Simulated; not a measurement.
# 1T-BiTeI monolayer in a perpendicular field, part 2 of 2

Wanted: the out-of-plane response of the 1T-BiTeI monolayer. A positive field points along +c.

Plane-wave DFT, PBE-D3(BJ), built-in PAW.

So far. Step 2 (Relaxing the slab): The lattice constant a goes from 4.377 to 4.339 Å.

## Step 3: Single point, field 0

A sawtooth potential applies the field, turning back in the middle of the vacuum. With the dipole correction the typed value is the field outside the slab. The induced dipole is small, so the SCF threshold is tight.

The cell differs from the one that the last finished run ended in (c 37.426 → 21.818 Å).

input.yaml

```yaml
crystal:
  lattice:
    - [4.3392570733, 0.0, 0.0]
    - [-2.1696285366, 3.757906859, 0.0]
    - [0.0, 0.0, 21.8181347183]
  atoms:
    - { symbol: I, position: [0.6666666667, 0.3333333333, 0.4125008905] }
    - { symbol: Bi, position: [0.0, 0.0, 0.5080626826] }
    - { symbol: Te, position: [0.3333333333, 0.6666666667, 0.5874991095] }
kpoints:
  mp_grid: { grid: [12, 12, 1] }
  band_path:
    path: [[0, 0, 0], [0.5, 0, 0], [0.33333333, 0.33333333, 0], [0, 0, 0]]
    npoints: 16
hamiltonian:
  xc: pbe
  dispersion: d3bj
scf:
  occupations: { method: fermi_dirac, width: 0.02585 }
  convergence: { dr2_threshold: 1.0e-10 }
efield:
  axis: 3
  dipole_correction: true
  ramp_position: 0.97
  ramp_width: 0.06
  amplitude: 0
output:
  dos: { projected: true, e_range: [-6, 5] }
  write_potential: true
  write_density: true
  volumetric_format: npy
  elf: true
```

Command:

```
$ dft run input.yaml --threads 2 --pin off --max-ram 3072MiB --backend cpu --events-out ev --progress --plain --runs-dir out
```

Numbers of over 12 decimals in the logs are rounded to 6 here.

Log:

```text
[...]
Crystal: 3 atoms, lattice volume = 355.778 Å³
Basis set: ecut = 420 eV, 6991 PW (Γ)
Bands: 29, of which v1, the nominal top of the filled ones, is band 24 counted from 1 (23 counted from 0)
Symmetry: 6 space group operations
[...]
k-points: 19 of 144 (time reversal used)
[...]
SCF iter   1: F=—  HF=-26891.347809 eV  |F-HF|=—  |Δ(HF+E_count)|=         —  Δρ=1.36e-3  dr2=1.02e-1  ethr=1.77e-3  p=0.075 e·Å  D=3.83e-2 V/Å  ΔV_dip=-0.83 eV  dr2_dipole=3.51e-2  V_vac-E_F(+/−)=4.46/5.29 eV  ⟨swp⟩=11.7  Hψ=3323  notcnv=0
efield: sawtooth ramp at fractional position 0.9700 (set: `efield.ramp_position`, or a place that a band, a saddle search or an elastic batch's reference lends), width 0.0600; the density the first Hamiltonian is built on has a dipole p = 0.075 e·Å; the dipole correction subtracts the counter field D = 3.83e-2 V/Å, which shifts the + side's vacuum level by -0.83 eV against the − side's; the planar-averaged density in the ramp window peaks in size at 5.4e-6 e/Å³
[...]
SCF iter   2: F=—  HF=-26891.398625 eV  |F-HF|=—  |Δ(HF+E_count)|=   5.08e-2  Δρ=3.57e-3  dr2=5.74e-1  ethr=2.12e-4  p=-0.026 e·Å  D=-1.32e-2 V/Å  ΔV_dip=0.29 eV  dr2_dipole=1.67e-1  V_vac-E_F(+/−)=5.01/4.72 eV  ⟨swp⟩=4.6  Hψ=1153  notcnv=0  defer=19  recentre
[...]
SCF iter  11: F=-26891.339340 eV  HF=-26891.339340 eV  |F-HF|=3.64e-11  |Δ(HF+E_count)|=  1.46e-11  Δρ=3.81e-8  dr2=9.40e-12  ethr=1.00e-12  p=0.033 e·Å  D=1.70e-2 V/Å  ΔV_dip=-0.37 eV  dr2_dipole=1.51e-12  V_vac-E_F(+/−)=4.70/5.07 eV  ⟨swp⟩=12.0  Hψ=2075  notcnv=0
SCF 1 converged in 11 iterations: F = -26891.339340 eV  dr2 = 9.40e-12
[...]
NSCF: frozen V_eff on 49 k-points
efield: sawtooth ramp at fractional position 0.9700 (kept from the solve that this one continues, or follows in the run), width 0.0600; the density the first Hamiltonian is built on has a dipole p = 0.033 e·Å; the dipole correction subtracts the counter field D = 1.70e-2 V/Å, which shifts the + side's vacuum level by -0.37 eV against the − side's; the planar-averaged density in the ramp window peaks in size at 4.9e-6 e/Å³
[...]
SCF converged after 11 iterations
Free energy (F): -26891.339340 eV
[...]
Internal energy: -26891.339340 eV  (E = F + TS)
E sigma→0 (E₀):  -26891.339340 eV
Fermi energy:    -0.878730 eV
Dipole field:    D = 0.016968 V/Å  (p = 0.033361 e·Å, saw-weighted, corrected)
Work function:   Φ+ = 4.7033 eV   Φ− = 5.0735 eV
Levels:          The Fermi level and band energies are counted from a zero that moves with the ramp; work functions are not
[...]
--- Band table (eV; the first three rows and the last of 19) ---
  k-point 0: bands = [... 20 lower, -2.7370, -2.1859, -2.0931, -2.0931, -0.0910, 0.5650, 0.5650, 3.2908, ... 1 higher]
  k-point 1: bands = [... 20 lower, -2.8665, -2.4672, -2.1008, -1.8382, 0.1727, 0.6027, 0.6755, 3.3978, ... 1 higher]
  k-point 2: bands = [... 20 lower, -3.1551, -2.8502, -2.1544, -1.7639, 0.2965, 0.9305, 1.1253, 3.5950, ... 1 higher]
  k-point 18: bands = [... 20 lower, -4.7661, -2.9859, -2.8516, -2.3145, 1.0863, 1.5707, 1.9540, 5.0994, ... 1 higher]
```

It took 15 s on 2 threads of Intel Xeon Platinum 8488C (Sapphire Rapids), shared host; peak memory 0.76 GiB; 29 s of CPU time.

Numbers from this step:

| Quantity | Value |
| --- | --- |
| gap on the k-mesh | 1.628 eV |
| dipole along the normal | 0.03336 e·Å |
| gap along the path | 1.628 eV |
| smallest direct gap along the path | 1.993 eV |
| step between the vacuum levels | -0.3702 eV |
| ionisation energy, upper face | 5.543 eV |
| electron affinity, upper face | 3.916 eV |
| ionisation energy, lower face | 5.913 eV |
| gap, the smaller of path and mesh | 1.628 eV |

Running mean over a fixed 2.8 Å (it still follows the layers) of the planar mean; the ramp of the sawtooth is left out. Table of electron's electrostatic potential energy less the Fermi level by z:

```csv
z (Å),electron's electrostatic potential energy less the Fermi level (eV)
2.91,5.07
3.35,5.07
3.78,5.07
4.22,5.07
4.65,5.07
5.09,5.07
5.53,5.06
5.96,5.03
6.40,4.92
6.84,4.50
7.27,3.64
7.71,2.74
8.15,1.75
8.58,0.767
9.02,-0.181
9.45,-1.79
9.89,-3.59
10.33,-4.81
10.76,-5.32
11.05,-5.43
11.49,-5.23
11.93,-4.74
12.36,-3.35
12.80,-1.20
13.24,0.502
13.67,1.78
14.11,2.64
14.55,3.23
14.98,4.05
15.42,4.51
15.85,4.65
16.29,4.69
16.73,4.70
17.16,4.70
17.60,4.70
18.04,4.70
18.47,4.70
18.91,4.70
```

The density of states has structure finer than the step of the table below, so its rows give means over 0.25 eV, whole bins alone (the curve runs from -6 to 2.77 eV). Peaks (eV: height): -4.350: 8.62, -2.170: 11.0, -1.670: 8.87, -1.370: 9.07, 1.940: 7.11, 2.220: 9.22, 2.440: 21.3.

Density of states against energy, zero at the Fermi level of the run, which the smearing sets inside the gap; means over each step:

```csv
energy (eV),density of states (states/eV a cell)
-5.00,0
-4.75,0.225
-4.50,2.31
-4.25,2.51
-4.00,2.09
-3.75,2.40
-3.50,3.54
-3.25,3.35
-3.00,2.91
-2.75,2.01
-2.50,1.47
-2.25,4.69
-2.00,4.21
-1.75,4.85
-1.50,4.81
-1.25,3.83
-1.00,2.20
-0.75,0.233
-0.50,0
-0.25,0
0.00,0
0.25,0
0.50,0
0.75,0.0192
1.00,0.309
1.25,1.10
1.50,3.35
1.75,3.74
2.00,3.16
2.25,5.44
2.50,6.66
```

Projected DOS per atom over height of the atomic layer and energy from the Fermi level. Layers: I Bi Te from below.

Values in states/eV, 22 rows by 3 columns, each cell a mean:
```
0.40 1.60 1.03
0.60 2.59 1.59
0.48 2.12 1.00
0.32 1.46 0.56
0.05 0.26 0.07
0.00 0.00 0.00
0.00 0.00 0.00
0.00 0.00 0.00
0.00 0.00 0.01
0.64 0.25 1.06
2.05 0.40 2.15
2.47 0.23 2.10
2.31 0.36 1.69
0.80 0.45 0.43
1.23 0.88 0.71
1.54 1.13 0.83
0.89 0.92 0.62
0.66 0.86 0.60
0.43 0.58 0.39
0.00 0.00 0.00
0.00 0.00 0.00
0.00 0.00 0.00
```
Columns: height of the atomic layer (Å) from 9 to 12.8 (not evenly spaced); rows upwards: energy from the Fermi level (eV) from -5.96 to 2.77.

The electronic bands at the labelled points (eV, zero at the Fermi level of the run, which the smearing sets inside the gap):

```csv
point,band 21,band 22,band 23,band 24,band 25,band 26,band 27,band 28
Γ,-1.86,-1.31,-1.21,-1.21,0.79,1.44,1.44,4.17
halfway,-2.59,-2.03,-1.37,-1.19,1.34,2.06,2.40,4.49
M,-3.08,-2.26,-1.66,-1.58,1.48,2.32,2.36,4.00
halfway,-3.41,-2.10,-1.98,-1.38,1.99,2.23,2.50,4.59
K,-3.89,-2.11,-1.97,-1.44,1.97,2.45,2.83,5.98
halfway,-2.66,-2.02,-1.74,-0.98,1.62,2.11,2.41,4.70
Γ,-1.86,-1.31,-1.21,-1.21,0.79,1.44,1.44,4.17
```

ELF in the ca plane at fractional y = 0.000, with atoms of Bi within 0.2 Å of it. It is the smooth field of the valence electrons, not physical close to the nuclei.

Ten even steps from '0' (0.00) to '9' (0.77), each cell a mean:
```
00000000000000013551135421000000000000000000
00000000000011112455454322110000000000000000
00000000001345543345544455542100000000000000
00000000014689986322335678875310000000000000
00000000135899998521136788987521000000000000
00000000136899998521136788997531000000000000
00000000125799997411235788886420000000000000
00000000012467764234444567654210000000000000
00000000000123322355554433321000000000000000
00000000000000013553245321100000000000000000
00000000000000013541325420000000000000000000
```
Columns run along c (16.0 Å, from fractional 0.18 to 0.91 of the cell), rows up along a (4.3 Å). Atoms in or near the plane, at fractional coordinates: Bi at (0.51, 0.00).

Valence density in the ca plane at fractional y = 0.000, with atoms of Bi within 0.2 Å of it. It is the smooth field of the valence electrons, not physical close to the nuclei.

Values in e/Å³, 6 rows by 16 columns, each cell a mean:
```
0.0 0.0 0.0 0.0 0.0 0.1 1.2 4.1 0.5 0.0 0.0 0.0 0.0 0.0 0.0 0.0
0.0 0.0 0.0 0.0 0.1 0.1 0.2 0.4 0.2 0.1 0.0 0.0 0.0 0.0 0.0 0.0
0.0 0.0 0.0 0.0 0.1 0.3 0.1 0.1 0.2 0.2 0.0 0.0 0.0 0.0 0.0 0.0
0.0 0.0 0.0 0.0 0.1 0.2 0.1 0.1 0.2 0.2 0.0 0.0 0.0 0.0 0.0 0.0
0.0 0.0 0.0 0.0 0.0 0.1 0.3 0.9 0.2 0.1 0.0 0.0 0.0 0.0 0.0 0.0
0.0 0.0 0.0 0.0 0.0 0.1 1.6 5.4 0.7 0.0 0.0 0.0 0.0 0.0 0.0 0.0
```
Columns run along c (16.0 Å, from fractional 0.18 to 0.91 of the cell), rows up along a (4.3 Å). Atoms in or near the plane, at fractional coordinates: Bi at (0.51, 0.00).

Electrostatic potential energy in the ca plane at fractional y = 0.000, with atoms of Bi within 0.2 Å of it. With pseudopotentials it is smooth inside the atoms' cores, unlike the true potential.

Ten even steps from '0' (-36 eV) to '9' (4 eV), each cell a mean:
```
99999999999999998500001689999999999999999999
99999999999999998730015799999999999999999999
99999999999999999876567899999999999999999999
99999999999999999988888888999999999999999999
99999999999998889999999888899999999999999999
99999999999998889999999888899999999999999999
99999999999998889999999888899999999999999999
99999999999999999887778899999999999999999999
99999999999999999863246899999999999999999999
99999999999999998610003789999999999999999999
99999999999999998400001689999999999999999999
```
Columns run along c (16.0 Å, from fractional 0.18 to 0.91 of the cell; values clipped at the 3rd and 97th percentile), rows up along a (4.3 Å). Atoms in or near the plane, at fractional coordinates: Bi at (0.51, 0.00).

The gap is 1.63 eV, with the valence edge 5.54 eV and the conduction edge 3.92 eV under the upper vacuum level. Spin-orbit coupling, left out in this run, matters for the bands of elements this heavy.

## Step 4: Single point, field 0.1 V/Å

Changes to input.yaml since step 3:

```diff
@@ -25,5 +25,4 @@
   ramp_width: 0.06
-  amplitude: 0
+  amplitude: 0.1
 output:
-  dos: { projected: true, e_range: [-6, 5] }
   write_potential: true
@@ -31,2 +30 @@
   volumetric_format: npy
-  elf: true
```

Log:

```text
[...]
Crystal: 3 atoms, lattice volume = 355.778 Å³
Basis set: ecut = 420 eV, 6991 PW (Γ)
Bands: 29, of which v1, the nominal top of the filled ones, is band 24 counted from 1 (23 counted from 0)
Symmetry: 6 space group operations
[...]
k-points: 19 of 144 (time reversal used)
[...]
k-point 0: bands = [... 20 lower, -2.7371, -2.1680, -2.0876, -2.0876, -0.0880, 0.5723, 0.5723, 3.3524, ... 1 higher]
  k-point 1: bands = [... 20 lower, -2.8655, -2.4616, -2.0964, -1.8278, 0.1784, 0.6088, 0.6829, 3.4759, ... 1 higher]
  k-point 2: bands = [... 20 lower, -3.1528, -2.8437, -2.1514, -1.7562, 0.3038, 0.9381, 1.1322, 3.6800, ... 1 higher]
  k-point 18: bands = [... 20 lower, -4.7629, -2.9886, -2.8447, -2.3112, 1.0945, 1.5811, 1.9624, 5.1307, ... 1 higher]
[key lines of the parts left out:]
SCF converged after 13 iterations
Free energy (F): -26891.345427 eV
Fermi energy:    -0.873142 eV
Dipole field:    D = 0.044952 V/Å  (p = 0.088382 e·Å, saw-weighted, corrected)
```

Run time: 15 s. Hardware: 2 threads; peak memory 0.7 GiB; 30 s of CPU time.

The dipole is 0.0884 e·Å, 0.0550 e·Å from its value without field, and the gap 1.622 eV.

## Step 5: Atoms held, field -0.1 V/Å

Changes to input.yaml since step 4:

```diff
@@ -25,3 +25,3 @@
   ramp_width: 0.06
-  amplitude: 0.1
+  amplitude: -0.1
 output:
```

Log:

```text
[...]
Crystal: 3 atoms, lattice volume = 355.778 Å³
Basis set: ecut = 420 eV, 6991 PW (Γ)
Bands: 29, of which v1, the nominal top of the filled ones, is band 24 counted from 1 (23 counted from 0)
Symmetry: 6 space group operations
[...]
k-points: 19 of 144 (time reversal used)
[...]
k-point 0: bands = [... 20 lower, -2.7381, -2.2048, -2.0996, -2.0996, -0.0952, 0.5567, 0.5567, 3.0670, ... 1 higher]
  k-point 1: bands = [... 20 lower, -2.8686, -2.4737, -2.1062, -1.8494, 0.1658, 0.5956, 0.6671, 3.1587, ... 1 higher]
  k-point 2: bands = [... 20 lower, -3.1587, -2.8576, -2.1583, -1.7725, 0.2877, 0.9220, 1.1171, 3.3703, ... 1 higher]
  k-point 18: bands = [... 20 lower, -4.7705, -2.9842, -2.8595, -2.3187, 1.0771, 1.5591, 1.9444, 5.0597, ... 1 higher]
[key lines of the parts left out:]
SCF converged after 14 iterations
Free energy (F): -26891.338756 eV
Fermi energy:    -0.885360 eV
Dipole field:    D = -0.011030 V/Å  (p = -0.021687 e·Å, saw-weighted, corrected)
```

The job ended after 16 s (2 threads; peak memory 0.68 GiB).

The dipole is -0.0217 e·Å, -0.0550 e·Å from its value without field, and the gap 1.632 eV.

## Step 6: Response, atoms held

This step: plane-wave DFT, PBE-D3(BJ), built-in PAW; response to a field along the normal, atoms held.

The dipoles give the slope, and the difference of two potentials shows where the field is screened.

This step gave:

```
equivalent conductor thickness p/(ε₀AE) : 6.107 Å
distance between the outer atoms        : 3.818 Å
```

The dipole of the cell by applied field:

```csv
applied field (V/Å),dipole of the cell (e·Å)
-0.1000,-0.0217
0.0000,0.0334
0.1000,0.0884
```

Local field over the applied field, running mean. From the potentials at -0.1 and 0.1 V/Å; running mean over 2.5 Å. Table of local field over applied field by z:

z (Å), local field over applied field and a bar:
```
      4.5      0.999 ##############################
      5.0      0.996 ##############################
      5.5      0.987 ##############################
      6.0      0.962 #############################
      6.5      0.903 ###########################
      7.0      0.789 ########################
      7.5      0.631 ###################
      8.0      0.455 #############
      8.5      0.288 ########
      9.0      0.157 ####
      9.5      0.086 ##
     10.0      0.058 #
     10.5      0.044 #
     11.0      0.032 
     11.5      0.027 
     12.0      0.030 
     12.5      0.064 #
     13.0      0.160 ####
     13.5      0.311 #########
     14.0      0.485 ##############
     14.5      0.658 ###################
     15.0      0.809 ########################
     15.5      0.912 ###########################
     16.0      0.964 #############################
     16.5      0.987 ##############################
     17.0      0.995 ##############################
     17.5      0.998 ##############################
```

Electrons, planar mean, per unit field. The induced electron density by z:

```csv
z (Å),induced electron density (e/Å³ per V/Å)
4.07,1.9e-6
4.51,5.4e-6
4.80,1.1e-5
5.24,3.1e-5
5.53,6.1e-5
5.96,1.6e-4
6.25,3.0e-4
6.69,7.1e-4
6.98,0.00122
7.42,0.00240
7.71,0.00320
8.15,0.00301
8.44,0.00183
8.87,0.00120
9.31,1.3e-4
9.60,2.1e-4
10.04,-3.7e-4
10.33,-3.1e-4
10.76,7.6e-5
11.05,5.5e-4
11.49,6.9e-4
11.78,1.8e-4
12.22,-4.5e-4
12.51,-4.2e-4
12.95,-0.00110
13.38,-0.00171
13.67,-0.00274
14.11,-0.00319
14.40,-0.00256
14.84,-0.00143
15.13,-8.8e-4
15.56,-4.0e-4
15.85,-2.3e-4
16.29,-9.5e-5
16.58,-5.1e-5
17.02,-2.0e-5
17.31,-1.0e-5
17.75,-3.9e-6
```

The smaller of the gaps on the path and on the k-mesh, counted as 0 under 0.03 eV. Table of gap by applied field:

```csv
applied field (V/Å),gap (eV)
-0.1000,1.63
0.0000,1.63
0.1000,1.62
```

By hand: between -0.1 and 0.1 V/Å the dipole changes by 0.1101 e·Å, a slope of 0.5503 e·Å²/V. A perfect conductor of thickness t has p = ε₀AEt, so t = 180.95 × 0.5503 / 16.307 = 6.11 Å (e/ε₀ = 180.95 V·Å, A in Å²).

The induced dipole is that of a conductor 6.11 Å thick.

## Step 7: Outcome

```yaml
gap_without_field: 1.63 eV
ionisation_energy_upper_face: 5.54 eV
electron_affinity_upper_face: 3.92 eV
step_between_the_vacuum_levels: -0.370 eV
equivalent_conductor_thickness_atoms_held: 6.11 Å
```

In words: The induced dipole equals that of a perfect conductor 6.11 Å thick, while the outer atoms lie 3.82 Å apart; an out-of-plane ε follows only once a thickness t is chosen, by 1 − 1/ε = 6.11 Å / t. The two faces differ: the vacuum level above lies 0.37 eV lower than the one below. The gap stays within 0.01 eV of 1.63 eV over the fields run, up to 0.1 V/Å in size. Semilocal functionals give gaps that are too small, and excitons are not included. Spin-orbit coupling is left out, which matters for the bands of elements this heavy.

[Logs are printed without paths, hosts, clocks, repeated set-up lines and the standing remarks that a program may print on its own settings, such as how far it seeks lower states.]

[Hosts, paths, dates, database ids (printed as entryN), source tags and the programs' standing remarks are cut or masked in the printed files.]

[Maps of the electrostatic potential energy from the program leave out the sawtooth potential of an applied field or a dipole correction, so their vacuum need not be flat; planar profiles and work functions include it.]

[The density of states shown here was stored with 400 of the rows of the run's finer table, so its peaks can read low, often by over a quarter, or be missed, and its means over a window can be off by a tenth or more.]
